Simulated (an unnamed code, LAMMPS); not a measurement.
# An extra electron or hole in a frame of aqueous K+ and HCO3-, 4.8 mol of salt per kg of water from 300 K (204 atoms), part 2 of 4

Does an extra electron or hole in a frame of aqueous K+ and HCO3-, 4.8 mol of salt per kg of water from 300 K (204 atoms) stay spread out, or do the atoms trap it?

unnamed code; Kohn-Sham DFT, LDA, PAW (set soft_2), plane waves.

The cell: 73 O, 5 C, 121 H and 5 K. The network of contacts between molecules at the start is that of the classical potential that made the cell. Only the Γ point is sampled, in a cell whose shortest periodic width is 13 Å. The liquid is relaxed first.

So far. Step 2 (Single point at the start): The r.m.s. force at the start is 0.59 eV/Å.

## 3. Relaxation

The atoms are relaxed in the fixed cell, aiming at the force tolerance of the input.

input.yaml reads:

```yaml
crystal:
  lattice:
    - [12.62925, 0.0, 0.0]
    - [0.0, 12.62925, 0.0]
    - [0.0, 0.0, 12.62925]
  atoms:
    [... the 204 atom lines of step 2 ...]
kpoints:
  mp_grid: { grid: [1, 1, 1] }
hamiltonian:
  xc: lda
scf:
  occupations: { method: fixed }
output:
  forces: true
relax:
  f_tol: 0.06
  max_steps: 150
```

Started as:

```sh
dft run input.yaml --threads 4 --pin off --max-ram 8192MiB --backend cpu --events-out ev --progress --plain --runs-dir out
```

Numbers of over 12 decimals in the logs are rounded to 6 here.

What it wrote:

```text
[...]
Crystal: 204 atoms, lattice volume = 2014.340 Å³
Basis set: ecut = 420 eV, 39223 PW (Γ)
Bands: 516, of which v1, the nominal top of the filled ones, is band 312 counted from 1 (311 counted from 0)
Symmetry: 1 space group operations
[...]
k-points: 1
[...]
SCF iter   1: F=—  HF=-51146.402592 eV  |F-HF|=—  |Δ(HF+E_count)|=         —  Δρ=8.78e-3  dr2=1.43e0  ethr=1.77e-3  ⟨swp⟩=5.0  Hψ=1624  notcnv=0  defer=202
[...]
SCF iter   7: F=-51145.871615 eV  HF=-51145.871619 eV  |F-HF|=3.08e-6  |Δ(HF+E_count)|=   7.13e-6  Δρ=3.02e-5  dr2=1.62e-5  ethr=1.44e-8  ⟨swp⟩=3.0  Hψ=1397  notcnv=0
SCF 1 converged in 7 iterations: F = -51145.871615 eV  dr2 = 1.62e-5
[...]
relax step   1: F+E_penalty+E_count = -51145.87161548 eV  Δ(F+E_penalty+E_count) = +0.000e0 eV  max|allowed force component| = 4.276e0 eV/Å  Δτ_max = 0.0000 Å  (7 SCF iters, dr2 threshold 9.00e-5 eV, accepted)
[... from here on, the SCF cycles and remarks between the steps are left out ...]
relax step   2: F+E_penalty+E_count = -51151.06042688 eV  Δ(F+E_penalty+E_count) = -5.189e0 eV  max|allowed force component| = 2.044e0 eV/Å  Δτ_max = 0.1967 Å  (7 SCF iters, dr2 threshold 1.00e-4 eV, accepted)
relax step   3: F+E_penalty+E_count = -51153.65328130 eV  Δ(F+E_penalty+E_count) = -2.593e0 eV  max|allowed force component| = 1.505e0 eV/Å  Δτ_max = 0.1950 Å  (7 SCF iters, dr2 threshold 1.00e-4 eV, accepted)
relax step   4: F+E_penalty+E_count = -51155.18551383 eV  Δ(F+E_penalty+E_count) = -1.532e0 eV  max|allowed force component| = 1.080e0 eV/Å  Δτ_max = 0.1950 Å  (7 SCF iters, dr2 threshold 1.00e-4 eV, accepted)
relax step   5: F+E_penalty+E_count = -51156.26615171 eV  Δ(F+E_penalty+E_count) = -1.081e0 eV  max|allowed force component| = 7.850e-1 eV/Å  Δτ_max = 0.1951 Å  (7 SCF iters, dr2 threshold 1.00e-4 eV, accepted)
relax step   6: F+E_penalty+E_count = -51157.01580183 eV  Δ(F+E_penalty+E_count) = -7.497e-1 eV  max|allowed force component| = 5.976e-1 eV/Å  Δτ_max = 0.1952 Å  (7 SCF iters, dr2 threshold 1.00e-4 eV, accepted)
relax step   7: F+E_penalty+E_count = -51157.50006737 eV  Δ(F+E_penalty+E_count) = -4.843e-1 eV  max|allowed force component| = 5.164e-1 eV/Å  Δτ_max = 0.1951 Å  (7 SCF iters, dr2 threshold 1.00e-4 eV, accepted)
relax step   8: F+E_penalty+E_count = -51157.88868750 eV  Δ(F+E_penalty+E_count) = -3.886e-1 eV  max|allowed force component| = 5.637e-1 eV/Å  Δτ_max = 0.1952 Å  (7 SCF iters, dr2 threshold 1.00e-4 eV, accepted)
relax step   9: F+E_penalty+E_count = -51158.21883225 eV  Δ(F+E_penalty+E_count) = -3.301e-1 eV  max|allowed force component| = 4.079e-1 eV/Å  Δτ_max = 0.1950 Å  (7 SCF iters, dr2 threshold 1.00e-4 eV, accepted)
relax step  10: F+E_penalty+E_count = -51158.51097964 eV  Δ(F+E_penalty+E_count) = -2.921e-1 eV  max|allowed force component| = 4.154e-1 eV/Å  Δτ_max = 0.1942 Å  (7 SCF iters, dr2 threshold 8.71e-5 eV, accepted)
relax step  11: F+E_penalty+E_count = -51158.74145774 eV  Δ(F+E_penalty+E_count) = -2.305e-1 eV  max|allowed force component| = 3.649e-1 eV/Å  Δτ_max = 0.1949 Å  (7 SCF iters, dr2 threshold 9.04e-5 eV, accepted)
relax step  12: F+E_penalty+E_count = -51158.95352460 eV  Δ(F+E_penalty+E_count) = -2.121e-1 eV  max|allowed force component| = 4.877e-1 eV/Å  Δτ_max = 0.1950 Å  (6 SCF iters, dr2 threshold 1.00e-4 eV, accepted)
relax step  13: F+E_penalty+E_count = -51159.17514062 eV  Δ(F+E_penalty+E_count) = -2.216e-1 eV  max|allowed force component| = 4.509e-1 eV/Å  Δτ_max = 0.1951 Å  (6 SCF iters, dr2 threshold 1.00e-4 eV, accepted)
relax step  14: F+E_penalty+E_count = -51159.38194364 eV  Δ(F+E_penalty+E_count) = -2.068e-1 eV  max|allowed force component| = 5.136e-1 eV/Å  Δτ_max = 0.1928 Å  (6 SCF iters, dr2 threshold 1.00e-4 eV, accepted)
relax step  15: F+E_penalty+E_count = -51159.56287950 eV  Δ(F+E_penalty+E_count) = -1.809e-1 eV  max|allowed force component| = 4.162e-1 eV/Å  Δτ_max = 0.1909 Å  (6 SCF iters, dr2 threshold 1.00e-4 eV, accepted)
relax step  16: F+E_penalty+E_count = -51159.72472721 eV  Δ(F+E_penalty+E_count) = -1.618e-1 eV  max|allowed force component| = 5.411e-1 eV/Å  Δτ_max = 0.1932 Å  (6 SCF iters, dr2 threshold 1.00e-4 eV, accepted)
relax step  17: F+E_penalty+E_count = -51159.85326288 eV  Δ(F+E_penalty+E_count) = -1.285e-1 eV  max|allowed force component| = 4.808e-1 eV/Å  Δτ_max = 0.1948 Å  (6 SCF iters, dr2 threshold 1.00e-4 eV, accepted)
relax step  18: F+E_penalty+E_count = -51159.99186842 eV  Δ(F+E_penalty+E_count) = -1.386e-1 eV  max|allowed force component| = 2.171e-1 eV/Å  Δτ_max = 0.1957 Å  (6 SCF iters, dr2 threshold 1.00e-4 eV, accepted)
relax step  19: F+E_penalty+E_count = -51160.12728358 eV  Δ(F+E_penalty+E_count) = -1.354e-1 eV  max|allowed force component| = 2.104e-1 eV/Å  Δτ_max = 0.1949 Å  (7 SCF iters, dr2 threshold 9.60e-6 eV, accepted)
relax step  20: F+E_penalty+E_count = -51160.21183091 eV  Δ(F+E_penalty+E_count) = -8.455e-2 eV  max|allowed force component| = 3.513e-1 eV/Å  Δτ_max = 0.1949 Å  (7 SCF iters, dr2 threshold 9.02e-6 eV, accepted)
[...]
relax step  24: F+E_penalty+E_count = -51160.52706121 eV  Δ(F+E_penalty+E_count) = -4.707e-2 eV  max|allowed force component| = 7.832e-1 eV/Å  Δτ_max = 0.2000 Å  (5 SCF iters, dr2 threshold 1.00e-4 eV, accepted)
[...]
relax step  46: F+E_penalty+E_count = -51162.02041440 eV  Δ(F+E_penalty+E_count) = +7.625e-2 eV  max|allowed force component| = 4.111e-1 eV/Å  Δτ_max = 0.1928 Å  (7 SCF iters, dr2 threshold 1.00e-4 eV, rejected (line search))
relax step  47: F+E_penalty+E_count = -51162.12963108 eV  Δ(F+E_penalty+E_count) = -3.296e-2 eV  max|allowed force component| = 8.753e-2 eV/Å  Δτ_max = 0.0939 Å  (10 SCF iters, accepted)
relax step  48: F+E_penalty+E_count = -51162.13413907 eV  Δ(F+E_penalty+E_count) = -4.508e-3 eV  max|allowed force component| = 2.078e-1 eV/Å  Δτ_max = 0.0506 Å  (9 SCF iters, accepted)
relax step  49: F+E_penalty+E_count = -51162.14280172 eV  Δ(F+E_penalty+E_count) = -8.663e-3 eV  max|allowed force component| = 7.855e-2 eV/Å  Δτ_max = 0.0439 Å  (8 SCF iters, accepted)
relax step  50: F+E_penalty+E_count = -51162.16476002 eV  Δ(F+E_penalty+E_count) = -2.196e-2 eV  max|allowed force component| = 3.106e-1 eV/Å  Δτ_max = 0.1727 Å  (9 SCF iters, accepted)
[...]
relax step  56: F+E_penalty+E_count = -51162.47322457 eV  Δ(F+E_penalty+E_count) = -5.514e-2 eV  max|allowed force component| = 2.107e-1 eV/Å  Δτ_max = 0.2000 Å  (7 SCF iters, dr2 threshold 7.65e-6 eV, accepted)
relax step  57: F+E_penalty+E_count = -51162.52095970 eV  Δ(F+E_penalty+E_count) = -4.774e-2 eV  max|allowed force component| = 5.293e-1 eV/Å  Δτ_max = 0.1951 Å  (7 SCF iters, dr2 threshold 5.14e-6 eV, accepted)
relax step  58: F+E_penalty+E_count = -51162.57115759 eV  Δ(F+E_penalty+E_count) = -5.020e-2 eV  max|allowed force component| = 2.538e-1 eV/Å  Δτ_max = 0.1943 Å  (5 SCF iters, dr2 threshold 1.00e-4 eV, accepted)
relax step  59: F+E_penalty+E_count = -51162.62670505 eV  Δ(F+E_penalty+E_count) = -5.555e-2 eV  max|allowed force component| = 1.817e-1 eV/Å  Δτ_max = 0.2000 Å  (7 SCF iters, dr2 threshold 1.48e-5 eV, accepted)
relax step  60: F+E_penalty+E_count = -51162.64649222 eV  Δ(F+E_penalty+E_count) = -1.979e-2 eV  max|allowed force component| = 1.396e-1 eV/Å  Δτ_max = 0.1254 Å  (7 SCF iters, dr2 threshold 7.60e-6 eV, accepted)
relax step  61: F+E_penalty+E_count = -51162.63211534 eV  Δ(F+E_penalty+E_count) = +1.438e-2 eV  max|allowed force component| = 2.533e-1 eV/Å  Δτ_max = 0.2000 Å  (7 SCF iters, dr2 threshold 9.99e-6 eV, rejected (line search))
relax step  62: F+E_penalty+E_count = -51162.66416869 eV  Δ(F+E_penalty+E_count) = -1.768e-2 eV  max|allowed force component| = 1.155e-1 eV/Å  Δτ_max = 0.0962 Å  (9 SCF iters, accepted)
relax step  63: F+E_penalty+E_count = -51162.66531761 eV  Δ(F+E_penalty+E_count) = -1.149e-3 eV  max|allowed force component| = 1.473e-1 eV/Å  Δτ_max = 0.0227 Å  (6 SCF iters, dr2 threshold 7.87e-6 eV, accepted)
relax step  64: F+E_penalty+E_count = -51162.65206525 eV  Δ(F+E_penalty+E_count) = +1.325e-2 eV  max|allowed force component| = 1.330e-1 eV/Å  Δτ_max = 0.1121 Å  (7 SCF iters, dr2 threshold 1.49e-5 eV, rejected (line search))
relax step  65: F+E_penalty+E_count = -51162.67111023 eV  Δ(F+E_penalty+E_count) = -5.793e-3 eV  max|allowed force component| = 6.998e-2 eV/Å  Δτ_max = 0.0295 Å  (9 SCF iters, accepted)
relax step  66: F+E_penalty+E_count = -51162.67127477 eV  Δ(F+E_penalty+E_count) = -1.645e-4 eV  max|allowed force component| = 7.450e-2 eV/Å  Δτ_max = 0.0253 Å  (7 SCF iters, accepted)
relax step  67: F+E_penalty+E_count = -51162.66294943 eV  Δ(F+E_penalty+E_count) = +8.325e-3 eV  max|allowed force component| = 1.502e-1 eV/Å  Δτ_max = 0.1125 Å  (9 SCF iters, rejected (line search))
relax step  68: F+E_penalty+E_count = -51162.67647404 eV  Δ(F+E_penalty+E_count) = -5.199e-3 eV  max|allowed force component| = 7.985e-2 eV/Å  Δτ_max = 0.0503 Å  (9 SCF iters, accepted)
relax step  69: F+E_penalty+E_count = -51162.67924870 eV  Δ(F+E_penalty+E_count) = -2.775e-3 eV  max|allowed force component| = 1.133e-1 eV/Å  Δτ_max = 0.0548 Å  (6 SCF iters, dr2 threshold 6.38e-6 eV, accepted)
relax step  70: F+E_penalty+E_count = -51162.68147401 eV  Δ(F+E_penalty+E_count) = -2.225e-3 eV  max|allowed force component| = 1.375e-1 eV/Å  Δτ_max = 0.0268 Å  (5 SCF iters, dr2 threshold 1.28e-5 eV, accepted)
relax step  71: F+E_penalty+E_count = -51162.66352306 eV  Δ(F+E_penalty+E_count) = +1.795e-2 eV  max|allowed force component| = 1.864e-1 eV/Å  Δτ_max = 0.1266 Å  (7 SCF iters, dr2 threshold 1.89e-5 eV, rejected (line search))
relax step  72: F+E_penalty+E_count = -51162.68680978 eV  Δ(F+E_penalty+E_count) = -5.336e-3 eV  max|allowed force component| = 1.369e-1 eV/Å  Δτ_max = 0.0395 Å  (9 SCF iters, accepted)
relax step  73: F+E_penalty+E_count = -51162.68525157 eV  Δ(F+E_penalty+E_count) = +1.558e-3 eV  max|allowed force component| = 2.040e-1 eV/Å  Δτ_max = 0.0633 Å  (6 SCF iters, dr2 threshold 1.86e-5 eV, rejected (line search))
relax step  74: F+E_penalty+E_count = -51162.68961615 eV  Δ(F+E_penalty+E_count) = -2.806e-3 eV  max|allowed force component| = 3.174e-2 eV/Å  Δτ_max = 0.0295 Å  (8 SCF iters, accepted)
SCF converged after 8 iterations
Free energy (F): -51162.689616 eV
[...]
Internal energy: -51162.689616 eV  (E = F + TS)
E sigma→0 (E₀):  -51162.689616 eV
Fermi energy:    -1.333436 eV
[...]
Σ components = -51162.689616   (vs F -51162.689616, Δ=0.00e0)
--- Forces (eV/Å), atoms counted from 1 ---
  atom   1  O     -0.01514782     0.00686615     0.00367213
  atom   2  C      0.02081701     0.00840074    -0.01100156
  atom   3  O     -0.00320020    -0.00555899     0.00226908
  atom   4  O     -0.01061256     0.00163589     0.00637388
[...]
atom 204  K     -0.00190471    -0.00593264     0.00015109
  max |Σ_I F_I| component: 1.49e-4 eV/Å
--- Relaxed structure (74 steps of the walk, 68 accepted, 0 SCFs on fresh bases) ---
  F+E_penalty+E_count = -51162.68961615 eV   max|allowed force component| = 3.174e-2 eV/Å
  atoms:
    - { symbol: O, position: [0.707923, 0.125704, 0.742062] }
    - { symbol: C, position: [0.651684, 0.043874, 0.756379] }
    - { symbol: O, position: [0.550881, 0.051230, 0.772897] }
    - { symbol: O, position: [0.694825, 0.950630, 0.753653] }
[...]
- { symbol: K, position: [0.465690, 0.724006, 0.642405] }
```

Run time: 15 min. Hardware: 4 threads of Intel Xeon Platinum 8259CL at 2.50GHz (Skylake/Cascade Lake), shared host; peak memory 2.6 GiB.

The relaxation converged after 74 steps, 16.8 eV below its start, with a largest force component of 0.032 eV/Å.

## 4. Single point at the relaxed geometry

The electronic structure is read at the final geometry, in a run of its own.

input.yaml reads:

```yaml
crystal:
  lattice:
    - [12.62925, 0.0, 0.0]
    - [0.0, 12.62925, 0.0]
    - [0.0, 0.0, 12.62925]
  atoms:
    - { symbol: O, position: [0.70792, 0.1257, 0.74206] }
    - { symbol: C, position: [0.65168, 0.04387, 0.75638] }
    - { symbol: O, position: [0.55088, 0.05123, 0.7729] }
    - { symbol: O, position: [0.69483, 0.95063, 0.75365] }
    - { symbol: H, position: [0.66397, 0.22477, 0.77124] }
    - { symbol: O, position: [0.16421, 0.11859, 0.69939] }
    [... 192 atom lines left out ...]
    - { symbol: H, position: [0.7719, 0.74108, 0.62208] }
    - { symbol: K, position: [0.96869, 0.18419, 0.0652] }
    - { symbol: K, position: [0.65495, 0.35684, 0.01572] }
    - { symbol: K, position: [0.05895, 0.43607, 0.30068] }
    - { symbol: K, position: [0.89953, 0.16011, 0.61908] }
    - { symbol: K, position: [0.46569, 0.72401, 0.64241] }
kpoints:
  mp_grid: { grid: [1, 1, 1] }
hamiltonian:
  xc: lda
scf:
  occupations: { method: fixed }
output:
  forces: true
  stress: true
  populations: true
  dos:
    method: { smearing: { sigma: 0.08 } }
    de: 0.1
    projected: { site_lists: { C: [C], H: [H], K: [K], O: [O] } }
  eigenvalues: true
  write_density: true
  write_potential: true
  volumetric_format: npy
  elf: true
```

What it wrote:

```text
[...]
Crystal: 204 atoms, lattice volume = 2014.340 Å³
Basis set: ecut = 420 eV, 39223 PW (Γ)
Bands: 516, of which v1, the nominal top of the filled ones, is band 312 counted from 1 (311 counted from 0)
Symmetry: 1 space group operations
[...]
k-points: 1
[...]
SCF iter   1: F=—  HF=-51163.122804 eV  |F-HF|=—  |Δ(HF+E_count)|=         —  Δρ=8.40e-3  dr2=1.25e0  ethr=1.77e-3  ⟨swp⟩=5.0  Hψ=1840  notcnv=0  defer=201
[...]
SCF iter  11: F=-51162.689601 eV  HF=-51162.689601 eV  |F-HF|=2.76e-8  |Δ(HF+E_count)|=   9.09e-8  Δρ=6.15e-7  dr2=1.04e-8  ethr=1.60e-11  ⟨swp⟩=22.0  Hψ=5273  notcnv=0
SCF 1 converged in 11 iterations: F = -51162.689601 eV  dr2 = 1.04e-8
[...]
SCF converged after 11 iterations
Free energy (F): -51162.689601 eV
[...]
Internal energy: -51162.689601 eV  (E = F + TS)
E sigma→0 (E₀):  -51162.689601 eV
Fermi energy:    -1.333637 eV
[...]
--- Forces (eV/Å), atoms counted from 1 ---
  atom   1  O     -0.01542773     0.00788851     0.00409756
  atom   2  C      0.02313844     0.00936909    -0.01178185
  atom   3  O     -0.00358795    -0.00667774     0.00250847
  atom   4  O     -0.01255013     0.00137705     0.00725307
  atom   5  H     -0.00029752     0.02606578     0.00709473
  atom   6  O      0.00202097     0.00310188    -0.00015358
  atom   7  C      0.00069482    -0.00685256     0.00478778
  atom   8  O     -0.00143432    -0.00189071    -0.00200224
  atom   9  O     -0.00262869     0.00537252    -0.00075153
  atom  10  H     -0.00101811     0.00385162    -0.00111803
  atom  11  O      0.00214715     0.00173020    -0.00268715
  atom  12  C      0.00139077     0.00505167     0.00616761
  atom  13  O      0.00315905    -0.00446910    -0.00530532
  atom  14  O     -0.00275392    -0.00197961    -0.00393185
[...]
atom 203  K      0.00039268     0.00032462     0.00012988
  atom 204  K     -0.00188967    -0.00599225     0.00008011
  max |Σ_I F_I| component: 2.35e-4 eV/Å
--- Stress (GPa, compression-positive) ---
       -1.193937       0.128218       0.218126
        0.128218      -1.150129      -0.311187
        0.218126      -0.311187      -1.553460
  P = ⅓ Tr σ = -1.2992 GPa (-12.992 kbar)
--- Band table (eV) ---
[...]
--- Löwdin populations: 204 sites ---
  site symbol       q [e]
     0      O      6.4941
     1      C      3.3000
     2      O      6.5178
[...]
203      K      8.1665
  spilling = 0.009227 (of n_electrons = 624.000000)
```

Wall time 35 s (4 threads); peak memory 2.9 GiB; 2.2 min of CPU time.

The run gave:

| Quantity | Value |
| --- | --- |
| free energy | -51162.6896 eV |
| free energy per atom | -250.7975 eV/atom |
| SCF cycles | 11 |
| pressure | -1.299 GPa |
| r.m.s. force component | 0.00458 eV/Å |
| longest force | 0.04014 eV/Å |
| Fermi energy | -1.334 eV |
| gap (highest filled to lowest empty level) | 4.4 eV |
| spilling of the projection | 0.009227 |

Löwdin charges by element and coordination (they lack the spilled electrons, 0.028 e an atom on average):

```csv
element,coordination,atoms,mean charge (e),spread,least,most
C,all,5,0.700,0.0062,0.694,0.712
H,all,121,0.374,0.0077,0.357,0.396
K,all,5,0.838,0.0091,0.828,0.850
K,5,2,0.832,0.0014,0.831,0.834
K,6,3,0.842,0.0098,0.828,0.850
O,all,73,-0.647,0.0852,-0.790,-0.437
O,1,10,-0.499,0.0118,-0.518,-0.475
O,2,37,-0.650,0.0632,-0.696,-0.437
O,3,24,-0.700,0.0567,-0.790,-0.500
O,4,2,-0.699,0.0763,-0.775,-0.623
```

Density of states as counts of states in windows of 1 eV (from the Fermi level), total and the larger projections:

```csv
from (eV),to (eV),total,O p,H s,O s,K p
-18,-17,38.5,1.0,6.9,29.3,0.0
-17,-12,0.0,0.0,0.0,0.0,0.0
-12,-11,4.5,0.0,0.0,0.0,4.4
-11,-10,25.5,0.4,0.0,0.0,25.0
-10,-9,4.0,2.4,0.6,0.4,0.0
-9,-8,9.9,6.2,2.2,0.8,0.0
-8,-7,42.8,29.0,11.5,0.7,0.0
-7,-6,68.7,47.6,18.0,1.2,0.1
-6,-5,34.8,23.8,4.3,2.8,0.0
-5,-4,29.0,21.8,3.1,2.9,0.0
-4,-3,45.7,37.0,3.2,4.4,0.1
-3,-2,49.4,43.3,1.8,3.4,0.1
-2,-1,99.7,97.4,0.4,0.3,0.1
-1,0,52.5,51.6,0.2,0.1,0.1
0,1,1.5,1.5,0.0,0.0,0.0
1,4,0.0,0.0,0.0,0.0,0.0
4,5,2.0,0.0,0.7,0.5,0.0
```

The curve was stored every 0.10 eV, coarse against its broadening of 0.08 eV, so these counts are rough.

With fixed occupations the program's Fermi level is the highest filled level; weight inside the gap is the broadening of levels at its edges.

Between -26 and -18 eV lie 108 more states.

The levels nearest the highest filled one (over half full), pooled over k-points and spins:

```csv
level less the highest filled one (eV),occupation
-0.462,2
-0.255,2
-0.153,2
-0.124,2
-0.0715,2
0,2
4.40,0
5.26,0
5.34,0
5.46,0
5.55,0
5.63,0
```

ELF in the ac plane at fractional y = 0.170, with atoms of C and H and O and K within 0.2 Å of it. It is the smooth field of the valence electrons, not physical close to the nuclei.

Values, 13 rows by 16 columns, each cell a mean:
```
0.18 0.63 0.72 0.27 0.23 0.16 0.28 0.68 0.67 0.14 0.01 0.29 0.76 0.69 0.24 0.11
0.37 0.76 0.75 0.39 0.05 0.04 0.04 0.19 0.20 0.03 0.02 0.07 0.22 0.31 0.08 0.01
0.06 0.37 0.56 0.17 0.03 0.00 0.01 0.03 0.06 0.04 0.28 0.57 0.35 0.03 0.05 0.02
0.02 0.37 0.69 0.54 0.28 0.05 0.18 0.52 0.50 0.07 0.44 0.77 0.52 0.11 0.32 0.21
0.09 0.18 0.41 0.46 0.47 0.33 0.57 0.74 0.72 0.15 0.10 0.27 0.10 0.62 0.81 0.78
0.06 0.03 0.07 0.31 0.47 0.59 0.29 0.41 0.34 0.22 0.12 0.03 0.06 0.42 0.75 0.55
0.08 0.05 0.01 0.02 0.18 0.26 0.05 0.01 0.11 0.38 0.25 0.36 0.67 0.47 0.09 0.03
0.06 0.23 0.21 0.16 0.63 0.72 0.31 0.16 0.22 0.12 0.08 0.50 0.72 0.65 0.16 0.01
0.27 0.62 0.57 0.33 0.61 0.71 0.47 0.77 0.72 0.28 0.01 0.14 0.33 0.18 0.02 0.01
0.13 0.41 0.27 0.05 0.10 0.11 0.11 0.49 0.56 0.26 0.04 0.17 0.64 0.61 0.21 0.01
0.19 0.03 0.02 0.00 0.00 0.00 0.01 0.05 0.48 0.76 0.51 0.52 0.73 0.77 0.32 0.21
0.78 0.25 0.00 0.00 0.02 0.01 0.00 0.04 0.53 0.72 0.68 0.21 0.23 0.21 0.40 0.80
0.70 0.14 0.06 0.03 0.13 0.10 0.12 0.41 0.44 0.31 0.10 0.08 0.35 0.37 0.37 0.80
```
Columns run along a (12.6 Å), rows up along c (12.6 Å). Atoms in or near the plane, at fractional coordinates: C at (0.23, 0.64), H at (0.41, 0.62), H at (0.42, 0.34), O at (0.80, 0.20), H at (0.73, 0.17), O at (0.60, 0.13), H at (0.55, 0.20), H at (0.55, 0.07), O at (0.12, 0.89), H at (0.13, 0.82), K at (0.97, 0.07), K at (0.90, 0.62).

Valence density in the ac plane at fractional y = 0.170, with atoms of C and H and O and K within 0.2 Å of it. It is the smooth field of the valence electrons, not physical close to the nuclei.

Ten steps, logarithmic in the rise over the least value, from '0' (0.0 e/Å³) to '9' (6.5 e/Å³), each cell a mean:
```
2123443222221112456531000013688632122
0236886422111012344421000013566531000
0247997421100000112210000011233210000
0135775310000000000100001111111100000
0012453210000000000111113454210000000
0001344321000000112211124676421001000
0002356643210012345531123676421122210
1001356666532124688742112333212467652
2001234677654346788742100010103688874
1000112456665435555432100000002578874
1100001123454321222222211000001345542
0000000001222110000123322122332111110
0000000001233210000112222245775310000
0001111112466431111111111247997410000
0012333224688643333331100135775310000
0013444433577545667642100012332100000
0012333211233323567742100012343210000
0001111000000001245432110013576420000
0000000000000000112345432135799742000
1000000000000000001357875346789742111
5310000000000000001368996334454322456
8530000000000000001367875211111113688
8631000000000000112345432111122123788
6421100001111011244432110012455422467
```
Columns run along a (12.6 Å), rows up along c (12.6 Å). Atoms in or near the plane, at fractional coordinates: C at (0.23, 0.64), H at (0.41, 0.62), H at (0.42, 0.34), O at (0.80, 0.20), H at (0.73, 0.17), O at (0.60, 0.13), H at (0.55, 0.20), H at (0.55, 0.07), O at (0.12, 0.89), H at (0.13, 0.82), K at (0.97, 0.07), K at (0.90, 0.62).

Between filled and empty levels lie 4.40 eV (at Γ alone); a local or semilocal functional tends to put such gaps too low. In a disordered cell it changes from sample to sample and from frame to frame. Mean Löwdin charges: C +0.70, H +0.37, K +0.84, O -0.65 e (they miss 0.92 % of the electrons, so they add up to more than the cell's charge).

(Continued in part 3 of 4.)

[Logs are printed without paths, hosts, clocks, repeated set-up lines and the standing remarks that a program may print on its own settings, such as how far it seeks lower states.]

[Hosts, paths, dates, database ids (printed as entryN), source tags and the programs' standing remarks are cut or masked in the printed files.]
